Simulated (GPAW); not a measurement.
## Local fields in the sheet polarisability of MoSe2 (bilayer of trigonal-prismatic sheets, stacked parallel)

What do local fields do to the response of MoSe2 (bilayer of trigonal-prismatic sheets, stacked parallel)?

Main program and level: GPAW 26.7.0; LDA and many-body steps on it, plane waves.

Report form: the programs' logs are mostly left out.

## 1. Set-up

The cell holds 6 atoms: 2 Mo and 4 Se. Its edges and angles: a = 3.242 Å, b = 3.242 Å, c = 20.800 Å, α = 90.0°, β = 90.0°, γ = 120.0°. It derives from MoSe2. Vacuum lies along c.

Coordinates:

```xyz
6
Lattice="3.2425 0.0000 0.0000 -1.6212 2.8081 0.0000 0.0000 0.0000 20.8000" Properties=species:S:1:pos:R:3
Mo    0.0000    1.8721    6.8496
Se    1.6212    0.9360    8.5051
Se    1.6212    0.9360    5.1947
Mo    0.0000    1.8721   13.9504
Se    1.6212    0.9360   15.6053
Se    1.6212    0.9360   12.2949
```

The structure was relaxed with LDA. The runs that relaxed it are not among those shown.

## 2. Empty states on the mesh, 18×18×1 mesh, 118 bands

This step: GPAW 26.7.0; DFT, LDA, plane waves, PAW.

The sums over transitions need many empty states on a uniform mesh; this step solves for them.

Contents of run.py:

```python
import json
import numpy as np
from gpaw.mpi import world
from gpaw import GPAW

calc = GPAW('gs.gpw').fixed_density(kpts={'size': (18, 18, 1), 'gamma': True},
    nbands=137,
    convergence={'bands': 118},
    update_fermi_level=True,
    txt='nscf.txt')
calc.write('full.gpw', mode='all')
res = {}
kpts = calc.get_ibz_k_points()
res['kpts'] = kpts
res['eigenvalues'] = [calc.get_eigenvalues(kpt=k) for k in range(len(kpts))]
res['n_electrons'] = calc.get_number_of_electrons()

if world.rank == 0:
    with open('result.json', 'w') as f:
        json.dump(res, f, default=lambda x: x.tolist())
```

Run with:

```console
$ mpirun -n 8 gpaw python run.py
```

The job ended after 91 s (8 MPI ranks of Arm Neoverse V1, shared host; peak memory 2.1 GiB).

This step gave:

```yaml
gap: 1.442 eV
k_of_the_valence_top: 0.3333, 0.3333, 0
k_of_the_conduction_bottom: 0.3333, -0.1667, 0
least_direct_gap: 1.600 eV
k_points_computed: 37
lowest_point_of_the_top_converged_band_above_the_valence_top: 30.56 eV
```

On this mesh the gap is 1.442 eV.

## 3. RPA response

The response function is computed on a frequency grid, with local fields up to the given cutoff.

This step: linear response, RPA, on LDA, plane waves, PAW.

Contents of run.py:

```python
import json
import numpy as np
from gpaw.mpi import world
from gpaw.response.df import DielectricFunction

df = DielectricFunction('full.gpw',
    ecut=50,
    nbands=118,
    eta=0.2,
    frequencies={'type': 'nonlinear', 'domega0': 0.05, 'omega2': 10.0},
    intraband=False,
    truncation='2D',
    txt='df.txt')
res = {'optical': {}, 'eels': []}
for d in 'x':
    y0, y = df.get_polarizability(direction=d, xc='RPA', filename=None)
    res['optical'][d] = [y0.real, y0.imag, y.real, y.imag]
res['w'] = df.get_frequencies()
for q_c in [[0.0555555556, 0, 0], [0.2222222222, 0, 0], [0.5, 0, 0], [0.7777777778, 0, 0], [1.2222222222, 0, 0]]:
    res['eels'].append(df.get_eels_spectrum(q_c=q_c, xc='RPA', filename=None))

if world.rank == 0:
    with open('result.json', 'w') as f:
        json.dump(res, f, default=lambda x: x.tolist())
```

Run with:

```console
$ mpirun -n 8 gpaw python run.py
```

Elapsed: 2.8 min, on 8 MPI ranks; peak memory 5.4 GiB; 18 min of CPU time.

Numbers from this step:

```
static polarisability of the sheet (Å) : 14.18
the same without local fields          : 14.99
```

The static value is 14.18.

RPA, broadening 0.2 eV. The Im polarisability of the sheet by photon energy; read off at these points:

| photon energy (eV) | xx, no local fields (Å) | xx, local fields (Å) |
| --- | --- | --- |
| 0.0 | 0 | 0 |
| 2.0 | 9.38 | 7.75 |
| 3.2 | 20.0 | 20.1 |
| 4.0 | 15.7 | 15.5 |
| 6.0 | 9.17 | 8.81 |
| 8.0 | 3.25 | 3.23 |
| 10.0 | 5.34 | 4.46 |
| 12.0 | 2.88 | 2.51 |
| 14.0 | 1.82 | 1.54 |
| 16.0 | 1.18 | 1.11 |
| 18.0 | 0.666 | 0.975 |
| 20.0 | 0.400 | 0.570 |
| 22.0 | 0.257 | 0.374 |
| 24.0 | 0.187 | 0.264 |
| 26.0 | 0.148 | 0.204 |
| 28.0 | 0.114 | 0.150 |
| 30.0 | 0.102 | 0.141 |
| 32.0 | 0.0856 | 0.110 |
| 34.0 | 0.0697 | 0.114 |
| 36.0 | 0.203 | 0.106 |
| 38.0 | 0.627 | 0.0924 |

## 4. RPA response, local-field cutoff (18×18×1 mesh, 118 bands, screening to 100 eV, broadening 0.2 eV)

Edit run.py of step 3 so:

```diff
@@ -6,3 +6,3 @@
 df = DielectricFunction('full.gpw',
-    ecut=50,
+    ecut=100,
     nbands=118,
@@ -18,3 +18,3 @@
 res['w'] = df.get_frequencies()
-for q_c in [[0.0555555556, 0, 0], [0.2222222222, 0, 0], [0.5, 0, 0], [0.7777777778, 0, 0], [1.2222222222, 0, 0]]:
+for q_c in [[0.5, 0, 0]]:
     res['eels'].append(df.get_eels_spectrum(q_c=q_c, xc='RPA', filename=None))
```

Run with:

```console
$ mpirun -n 8 gpaw python run.py
```

Wall time 2 min (8 MPI ranks); peak memory 30 GiB.

This step gave:

```yaml
static_polarisability_of_the_sheet_a: 13.68
the_same_without_local_fields: 14.99
```

The static value is 13.68.

## 5. RPA response, fewer bands (18×18×1 mesh, 28 bands, screening to 50 eV, broadening 0.2 eV)

Edit run.py of step 4 so:

```diff
@@ -6,4 +6,4 @@
 df = DielectricFunction('full.gpw',
-    ecut=100,
-    nbands=118,
+    ecut=50,
+    nbands=28,
     eta=0.2,
@@ -18,3 +18,3 @@
 res['w'] = df.get_frequencies()
-for q_c in [[0.5, 0, 0]]:
+for q_c in []:
     res['eels'].append(df.get_eels_spectrum(q_c=q_c, xc='RPA', filename=None))
```

Run with:

```console
$ mpirun -n 8 gpaw python run.py
```

Wall time 9.4 s (8 MPI ranks); peak memory 4.4 GiB.

This step gave:

```yaml
static_polarisability_of_the_sheet_a: 6.315
the_same_without_local_fields: 6.658
```

## 6. RPA response, scissors (18×18×1 mesh, 118 bands, screening to 50 eV, broadening 0.2 eV)

Edit run.py of step 5 so:

```diff
@@ -7,3 +7,3 @@
     ecut=50,
-    nbands=28,
+    nbands=118,
     eta=0.2,
@@ -12,2 +12,3 @@
     truncation='2D',
+    eshift=0.5,
     txt='df.txt')
```

Run with:

```console
$ mpirun -n 8 gpaw python run.py
```

Wall time 20 s (8 MPI ranks); peak memory 4.3 GiB; 2.4 min of CPU time.

Numbers from this step:

- static polarisability of the sheet (Å): 12.46
- the same without local fields: 13.11

The static value is 12.46.

## 7. RPA response, q off the mesh (18×18×1 mesh, 118 bands, screening to 30 eV, broadening 0.2 eV)

Edit run.py of step 6 so:

```diff
@@ -6,3 +6,3 @@
 df = DielectricFunction('full.gpw',
-    ecut=50,
+    ecut=30,
     nbands=118,
@@ -12,3 +12,2 @@
     truncation='2D',
-    eshift=0.5,
     txt='df.txt')
@@ -19,3 +18,3 @@
 res['w'] = df.get_frequencies()
-for q_c in []:
+for q_c in [[0.137, 0, 0]]:
     res['eels'].append(df.get_eels_spectrum(q_c=q_c, xc='RPA', filename=None))
```

Run with:

```console
$ mpirun -n 8 gpaw python run.py
```

Run time: 27 s. Hardware: 8 MPI ranks; peak memory 3.2 GiB.

The run stopped with an error after 27 s.

The program's words: ValueError: Requested k-point is not on the grid. Please check that your q-points of interest are commensurate with the k-point grid.

The fault put into this input: q off the mesh.

## 8. The runs together

Times are wall times on 8 MPI ranks of Arm Neoverse V1, shared host, good to a factor of about two.

The polarisability of a sheet is α = (ε − 1) L / 4π, with L the height of the cell, and does not depend on L.

| run | static polarisability (Å) | without local fields | time |
| --- | --- | --- | --- |
| RPA response | 14.18 | 14.99 | 2.8 min |
| RPA response, local-field cutoff (18×18×1 mesh, 118 bands, screening to 100 eV, broadening 0.2 eV) | 13.68 | 14.99 | 2 min |
| RPA response, fewer bands (18×18×1 mesh, 28 bands, screening to 50 eV, broadening 0.2 eV) | 6.31 | 6.66 | 9.4 s |
| RPA response, scissors (18×18×1 mesh, 118 bands, screening to 50 eV, broadening 0.2 eV) | 12.46 | 13.11 | 20 s |

## 9. Results

```json
{"RPA response": "static polarisability (Å) 14.18", "RPA response, local-field cutoff (18×18×1 mesh, 118 bands, screening to 100 eV, broadening 0.2 eV)": "static polarisability (Å) 13.68", "RPA response, fewer bands (18×18×1 mesh, 28 bands, screening to 50 eV, broadening 0.2 eV)": "static polarisability (Å) 6.31", "RPA response, scissors (18×18×1 mesh, 118 bands, screening to 50 eV, broadening 0.2 eV)": "static polarisability (Å) 12.46"}
```

**Reading.** In the optical limit the electronic static polarisability (Å) is 14.18, against 14.99 without local fields. RPA response, local-field cutoff (18×18×1 mesh, 118 bands, screening to 100 eV, broadening 0.2 eV): static polarisability (Å) = 13.68. RPA response, fewer bands (18×18×1 mesh, 28 bands, screening to 50 eV, broadening 0.2 eV): static polarisability (Å) = 6.31. RPA response, scissors (18×18×1 mesh, 118 bands, screening to 50 eV, broadening 0.2 eV): static polarisability (Å) = 12.46. ε(0) converges slowly with a Γ-centred mesh, and this one is not shown settled. Unless a shift is named, the levels are those of the density functional, and only a kernel with a long-range part can bind an exciton.

[Paths, hosts, dates, memory and timing lines, banners, echoed tables and standing remarks are left out of the program output.]

[Logs are printed without paths, hosts, clocks, repeated set-up lines and the standing remarks that a program may print on its own settings, such as how far it seeks lower states.]

[Runs of the session that timed out or met a known fault of the program may be left out.]

[Hosts, paths, dates, database ids (printed as entryN), source tags and the programs' standing remarks are cut or masked in the printed files.]
